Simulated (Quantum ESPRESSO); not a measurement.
# Band extrema and thermoelectric coefficients of Si (3C polytype, cell built by hand), part 2 of 6

Aim: where do the bands of Si (3C polytype, cell built by hand) have their extrema, how heavy are electrons and holes, and what Seebeck coefficient follows?

Quantum ESPRESSO 7.5; DFT PBEsol, scalar-relativistic, plane waves, GBRV ultrasoft pseudopotentials.

So far, gap on the ground-state mesh (eV): step 2 (a first look on a coarse mesh) 0.594.

**3. Relaxation**

Gaps and masses hang on the geometry, which is therefore relaxed at this level first.

relax.in

```
&control
   calculation = 'vc-relax'
   prefix = 'x'
   outdir = './tmp'
   pseudo_dir = './pseudo'
   tprnfor = .true.
   tstress = .true.
   forc_conv_thr = 2.0d-05
   etot_conv_thr = 1.0d-07
   nstep = 40
/
&system
   ibrav = 0
   nat = 2
   ntyp = 1
   ecutwfc = 40.0
   ecutrho = 240.0
   occupations = 'fixed'
   nbnd = 6
/
&electrons
   conv_thr = 1.0d-11
   mixing_beta = 0.7
   electron_maxstep = 100
/
&ions
/
&cell
   press_conv_thr = 0.1
/
ATOMIC_SPECIES
 Si     28.0850  Si.upf
CELL_PARAMETERS angstrom
     0.000000000    2.715290000    2.715290000
     2.715290000    0.000000000    2.715290000
     2.715290000    2.715290000    0.000000000
ATOMIC_POSITIONS crystal
 Si     0.750000000   0.750000000   0.750000000
 Si     0.500000000   0.500000000   0.500000000
K_POINTS automatic
 10 10 10 0 0 0
```

Run with:

```sh
$ OMP_NUM_THREADS=1 mpirun -n 4 pw.x -nk 4 -in relax.in > relax.out
```

What it wrote:

```text
[banner, memory and clock lines left out]
Program PWSCF v.7.5

     Message from routine setup:
     using ibrav=0 with symmetry is DISCOURAGED, use correct ibrav instead

     G-vector sticks info

     bravais-lattice index     =            0
     lattice parameter (alat)  =       7.2565  a.u.
     unit-cell volume          =     270.1937 (a.u.)^3
     number of atoms/cell      =            2
     number of atomic types    =            1
     number of electrons       =         8.00
     number of Kohn-Sham states=            6
     kinetic-energy cutoff     =      40.0000  Ry
     charge density cutoff     =     240.0000  Ry
     scf convergence threshold =      1.0E-11
     mixing beta               =       0.7000
     number of iterations used =            8  plain     mixing
     energy convergence thresh.=      1.0E-07
     force convergence thresh. =      2.0E-05
     press convergence thresh. =      1.0E-01
     Exchange-correlation= SLA  PW   PSX  PSC
                           (   1   4  10   8   0   0   0)
     nstep                     =           40

     celldm(1)=   7.256548  celldm(2)=   0.000000  celldm(3)=   0.000000
     celldm(4)=   0.000000  celldm(5)=   0.000000  celldm(6)=   0.000000

     crystal axes: (cart. coord. in units of alat)
               a(1) = (   0.000000   0.707107   0.707107 )
               a(2) = (   0.707107   0.000000   0.707107 )
               a(3) = (   0.707107   0.707107   0.000000 )

     reciprocal axes: (cart. coord. in units 2 pi/alat)
               b(1) = ( -0.707107  0.707107  0.707107 )
               b(2) = (  0.707107 -0.707107  0.707107 )
               b(3) = (  0.707107  0.707107 -0.707107 )

     PseudoPot. # 1 for Si read from file:
     ./pseudo/Si.upf
     Pseudo is Ultrasoft + core correction, Zval =  4.0
     Using radial grid of  899 points,  6 beta functions with:
                l(1) =   0
                l(2) =   0
                l(3) =   1
                l(4) =   1
                l(5) =   2
                l(6) =   2
     Q(r) pseudized with  8 coefficients,  rinner =    0.900   0.900   0.900
                                                       0.900   0.900

     atomic species   valence    mass     pseudopotential
     Si                4.00    28.08500     Si( 1.00)

     48 Sym. Ops., with inversion, found (24 have fractional translation)

   Cartesian axes

     site n.     atom                  positions (alat units)
         1        Si     tau(   1) = (   1.0606602   1.0606602   1.0606602  )
         2        Si     tau(   2) = (   0.7071068   0.7071068   0.7071068  )

     number of k points=    47
                       cart. coord. in units 2pi/alat
        k(    1) = (   0.0000000   0.0000000   0.0000000), wk =   0.0020000
        k(    2) = (   0.0707107   0.0707107  -0.0707107), wk =   0.0160000
        k(    3) = (   0.1414214   0.1414214  -0.1414214), wk =   0.0160000
        k(    4) = (   0.2121320   0.2121320  -0.2121320), wk =   0.0160000
        k(    5) = (   0.2828427   0.2828427  -0.2828427), wk =   0.0160000
        k(    6) = (  -0.3535534  -0.3535534   0.3535534), wk =   0.0080000
        k(    7) = (   0.1414214  -0.0000000   0.0000000), wk =   0.0120000
        k(    8) = (   0.2121320   0.0707107  -0.0707107), wk =   0.0480000
        k(    9) = (   0.2828427   0.1414214  -0.1414214), wk =   0.0480000
        k(   10) = (   0.3535534   0.2121320  -0.2121320), wk =   0.0480000
        k(   11) = (  -0.2828427  -0.4242641   0.4242641), wk =   0.0480000
        k(   12) = (  -0.2121320  -0.3535534   0.3535534), wk =   0.0480000
        k(   13) = (  -0.1414214  -0.2828427   0.2828427), wk =   0.0480000
        k(   14) = (  -0.0707107  -0.2121320   0.2121320), wk =   0.0480000
        k(   15) = (   0.0000000  -0.1414214   0.1414214), wk =   0.0240000
        k(   16) = (   0.2828427  -0.0000000   0.0000000), wk =   0.0120000
[...]
Dense  grid:    16889 G-vectors     FFT dimensions: (  36,  36,  36)

     Smooth grid:     9257 G-vectors     FFT dimensions: (  32,  32,  32)

     Initial potential from superposition of free atoms

     starting charge       7.9987, renormalised to       8.0000
     Starting wfcs are    8 randomized atomic wfcs

     per-process dynamical memory:    17.8 Mb

     Self-consistent Calculation

     iteration #  1     ecut=    40.00 Ry     beta= 0.70
     Davidson diagonalization with overlap
     ethr =  1.00E-02,  avg # of iterations =  3.1

     Threshold (ethr) on eigenvalues was too large:
     Diagonalizing with lowered threshold

     Davidson diagonalization with overlap
     ethr =  6.40E-04,  avg # of iterations =  1.5

     total energy              =     -19.11701380 Ry
     estimated scf accuracy    <       0.05435390 Ry

     iteration #  2     ecut=    40.00 Ry     beta= 0.70
     Davidson diagonalization with overlap
     ethr =  6.79E-04,  avg # of iterations =  1.1

     total energy              =     -19.11963026 Ry
     estimated scf accuracy    <       0.00186497 Ry

     iteration #  3     ecut=    40.00 Ry     beta= 0.70
     Davidson diagonalization with overlap
     ethr =  2.33E-05,  avg # of iterations =  4.0

     total energy              =     -19.11990709 Ry
     estimated scf accuracy    <       0.00003467 Ry

     iteration #  4     ecut=    40.00 Ry     beta= 0.70
     Davidson diagonalization with overlap
     ethr =  4.33E-07,  avg # of iterations =  5.1

     total energy              =     -19.11994618 Ry
     estimated scf accuracy    <       0.00000031 Ry

     iteration #  5     ecut=    40.00 Ry     beta= 0.70
     Davidson diagonalization with overlap
     ethr =  3.84E-09,  avg # of iterations =  3.8

     total energy              =     -19.11994670 Ry
     estimated scf accuracy    <       0.00000002 Ry

     iteration #  6     ecut=    40.00 Ry     beta= 0.70
     Davidson diagonalization with overlap
     ethr =  3.00E-10,  avg # of iterations =  2.0

     total energy              =     -19.11994670 Ry
     estimated scf accuracy    <          1.9E-10 Ry

     iteration #  7     ecut=    40.00 Ry     beta= 0.70
     Davidson diagonalization with overlap
     ethr =  2.34E-12,  avg # of iterations =  4.3

     total energy              =     -19.11994670 Ry
     estimated scf accuracy    <          1.4E-11 Ry

     iteration #  8     ecut=    40.00 Ry     beta= 0.70
     Davidson diagonalization with overlap
     ethr =  1.70E-13,  avg # of iterations =  2.9

     End of self-consistent calculation

          k = 0.0000 0.0000 0.0000 (  1139 PWs)   bands (ev):

    -5.8400   6.1483   6.1483   6.1483   8.6693   8.6693

[...]
celldm(4)=   0.000000  celldm(5)=   0.000000  celldm(6)=   0.000000

     crystal axes: (cart. coord. in units of alat)
               a(1) = (  -0.000000   0.707307   0.707307 )
               a(2) = (   0.707307  -0.000000   0.707307 )
               a(3) = (   0.707307   0.707307  -0.000000 )

     reciprocal axes: (cart. coord. in units 2 pi/alat)
               b(1) = ( -0.706906  0.706906  0.706906 )
               b(2) = (  0.706906 -0.706906  0.706906 )
               b(3) = (  0.706906  0.706906 -0.706906 )

     PseudoPot. # 1 for Si read from file:
     ./pseudo/Si.upf
     Pseudo is Ultrasoft + core correction, Zval =  4.0
     Using radial grid of  899 points,  6 beta functions with:
                l(1) =   0
                l(2) =   0
                l(3) =   1
                l(4) =   1
                l(5) =   2
                l(6) =   2
     Q(r) pseudized with  8 coefficients,  rinner =    0.900   0.900   0.900
                                                       0.900   0.900

     atomic species   valence    mass     pseudopotential
     Si                4.00    28.08500     Si( 1.00)

     48 Sym. Ops., with inversion, found (24 have fractional translation)

   Cartesian axes

     site n.     atom                  positions (alat units)
         1        Si     tau(   1) = (   1.0609611   1.0609611   1.0609611  )
         2        Si     tau(   2) = (   0.7073074   0.7073074   0.7073074  )

     number of k points=    47
                       cart. coord. in units 2pi/alat
[...]
k(   40) = (   0.0000000  -0.2827625   0.4241438), wk =   0.0480000
        k(   41) = (  -0.1413813  -0.5655250   0.7069063), wk =   0.0480000
        k(   42) = (  -0.0706906  -0.4948344   0.6362156), wk =   0.0960000
        k(   43) = (  -0.0000000  -0.4241438   0.5655250), wk =   0.0480000
        k(   44) = (  -0.7069063   0.1413813   0.0000000), wk =   0.0240000
        k(   45) = (  -0.1413813  -0.4241438   0.7069063), wk =   0.0480000
        k(   46) = (  -0.0706906  -0.3534531   0.6362156), wk =   0.0480000
        k(   47) = (  -0.7069063   0.2827625  -0.0000000), wk =   0.0240000

     Dense  grid:    16889 G-vectors     FFT dimensions: (  36,  36,  36)

     Smooth grid:     9305 G-vectors     FFT dimensions: (  32,  32,  32)

     Initial potential from superposition of free atoms

     starting charge       7.9987, renormalised to       8.0000
     Starting wfcs are    8 randomized atomic wfcs

     per-process dynamical memory:    31.4 Mb

     Self-consistent Calculation

     iteration #  1     ecut=    40.00 Ry     beta= 0.70
[...]
total energy              =     -19.11711243 Ry
     estimated scf accuracy    <       0.05521390 Ry

     iteration #  2     ecut=    40.00 Ry     beta= 0.70
     Davidson diagonalization with overlap
     ethr =  6.90E-04,  avg # of iterations =  1.0

     total energy              =     -19.11973199 Ry
     estimated scf accuracy    <       0.00178993 Ry

     iteration #  3     ecut=    40.00 Ry     beta= 0.70
     Davidson diagonalization with overlap
     ethr =  2.24E-05,  avg # of iterations =  2.0

     total energy              =     -19.11993882 Ry
     estimated scf accuracy    <       0.00002908 Ry

     iteration #  4     ecut=    40.00 Ry     beta= 0.70
     Davidson diagonalization with overlap
     ethr =  3.64E-07,  avg # of iterations =  2.9

     total energy              =     -19.11994706 Ry
     estimated scf accuracy    <       0.00000026 Ry

     iteration #  5     ecut=    40.00 Ry     beta= 0.70
     Davidson diagonalization with overlap
     ethr =  3.24E-09,  avg # of iterations =  4.2

     total energy              =     -19.11994742 Ry
     estimated scf accuracy    <          8.9E-09 Ry

     iteration #  6     ecut=    40.00 Ry     beta= 0.70
     Davidson diagonalization with overlap
     ethr =  1.12E-10,  avg # of iterations =  3.6

     total energy              =     -19.11994742 Ry
     estimated scf accuracy    <          1.1E-10 Ry

     iteration #  7     ecut=    40.00 Ry     beta= 0.70
     Davidson diagonalization with overlap
     ethr =  1.31E-12,  avg # of iterations =  3.6

     total energy              =     -19.11994742 Ry
     estimated scf accuracy    <          7.5E-12 Ry

     iteration #  8     ecut=    40.00 Ry     beta= 0.70
     Davidson diagonalization with overlap
     ethr =  1.00E-13,  avg # of iterations =  2.6

     total energy              =     -19.11994742 Ry
     estimated scf accuracy    <          4.3E-13 Ry

     iteration #  9     ecut=    40.00 Ry     beta= 0.70
     Davidson diagonalization with overlap
     ethr =  1.00E-13,  avg # of iterations =  1.0

     End of self-consistent calculation

          k = 0.0000 0.0000 0.0000 (  1139 PWs)   bands (ev):

[...]
k = 0.0000-0.1414 0.1414 (  1165 PWs)   bands (ev):

[...]
k = 0.3535 0.0707-0.0707 (  1154 PWs)   bands (ev):

[...]
k = 0.4241 0.1414-0.1414 (  1156 PWs)   bands (ev):

[...]
k = 0.0000-0.2828 0.2828 (  1159 PWs)   bands (ev):

[...]
k = 0.4241 0.0000-0.0000 (  1166 PWs)   bands (ev):

[...]
k = 0.4948 0.0707-0.0707 (  1149 PWs)   bands (ev):

[...]
k = 0.5655 0.0000-0.0000 (  1154 PWs)   bands (ev):

[...]
k = 0.2828 0.1414-0.0000 (  1154 PWs)   bands (ev):

[...]
k = 0.3535 0.2121-0.0707 (  1152 PWs)   bands (ev):

[...]
k = 0.4241 0.1414-0.0000 (  1152 PWs)   bands (ev):

[...]
k =-0.2121-0.4948 0.6362 (  1158 PWs)   bands (ev):

[...]
k =-0.1414-0.4241 0.5655 (  1158 PWs)   bands (ev):

[...]
k =-0.0707-0.3535 0.4948 (  1156 PWs)   bands (ev):

[...]
k = 0.0000-0.2828 0.4241 (  1149 PWs)   bands (ev):

[...]
k =-0.1414-0.5655 0.7069 (  1162 PWs)   bands (ev):

[...]
k =-0.0707-0.4948 0.6362 (  1153 PWs)   bands (ev):

[...]
k =-0.0000-0.4241 0.5655 (  1153 PWs)   bands (ev):

    -2.2636  -0.8814   1.7478   3.3970   8.2146  11.1670

          k =-0.7069 0.1414 0.0000 (  1156 PWs)   bands (ev):

    -1.6330  -1.6330   2.8438   2.8438   7.6068   7.6068

          k =-0.1414-0.4241 0.7069 (  1151 PWs)   bands (ev):

    -2.6795  -0.4282   2.1111   3.1101   9.4598   9.8167

          k =-0.0707-0.3535 0.6362 (  1162 PWs)   bands (ev):

    -2.1644  -0.9393   1.9509   2.8552   9.7225  10.0599

          k =-0.7069 0.2828-0.0000 (  1160 PWs)   bands (ev):

    -1.5362  -1.5362   2.3170   2.3170   9.4880   9.4880

     highest occupied, lowest unoccupied level (ev):     6.1395    6.6156

!    total energy              =     -19.11994742 Ry
     estimated scf accuracy    <          2.3E-14 Ry

     The total energy is the sum of the following terms:
     one-electron contribution =       5.10353861 Ry
     hartree contribution      =       1.09525732 Ry
     xc contribution           =      -8.52635735 Ry
     ewald contribution        =     -16.79238601 Ry

     convergence has been achieved in   9 iterations

     Forces acting on atoms (cartesian axes, Ry/au):

     atom    1 type  1   force =    -0.00000000    0.00000000   -0.00000000
     atom    2 type  1   force =     0.00000000   -0.00000000    0.00000000

     Total force =     0.000000     Total SCF correction =     0.000000

     Computing stress (Cartesian axis) and pressure

          total   stress  (Ry/bohr**3)                   (kbar)     P=        0.00
   0.00000000   0.00000000   0.00000000            0.00        0.00        0.00
   0.00000000   0.00000000   0.00000000            0.00        0.00        0.00
   0.00000000   0.00000000   0.00000000            0.00        0.00        0.00

     XML data file, charge density, pseudopotentials, collected wavefunctions
```

Wall time 11 s (4 MPI ranks of Intel Xeon at 2.70GHz, shared host); peak memory 0.08 GiB; 43 s of CPU time.

Little changed from the start: no atom moved by 0.005 Å and no cell edge by 0.1 %.

Numbers from this step:

```
free energy                  : -260.1401 eV
energy per atom              : -130.0701 eV
volume per atom              : 20.04 Å³
pressure                     : 0 GPa
gap on the ground-state mesh : 0.4761 eV
```

(Continued in part 3 of 6.)

[Launcher and loader lines and one remark on files are left out of these logs.]

[Logs are printed without paths, hosts, clocks, repeated set-up lines and the standing remarks that a program may print on its own settings, such as how far it seeks lower states.]

[Hosts, paths, dates, database ids (printed as entryN), source tags and the programs' standing remarks are cut or masked in the printed files.]
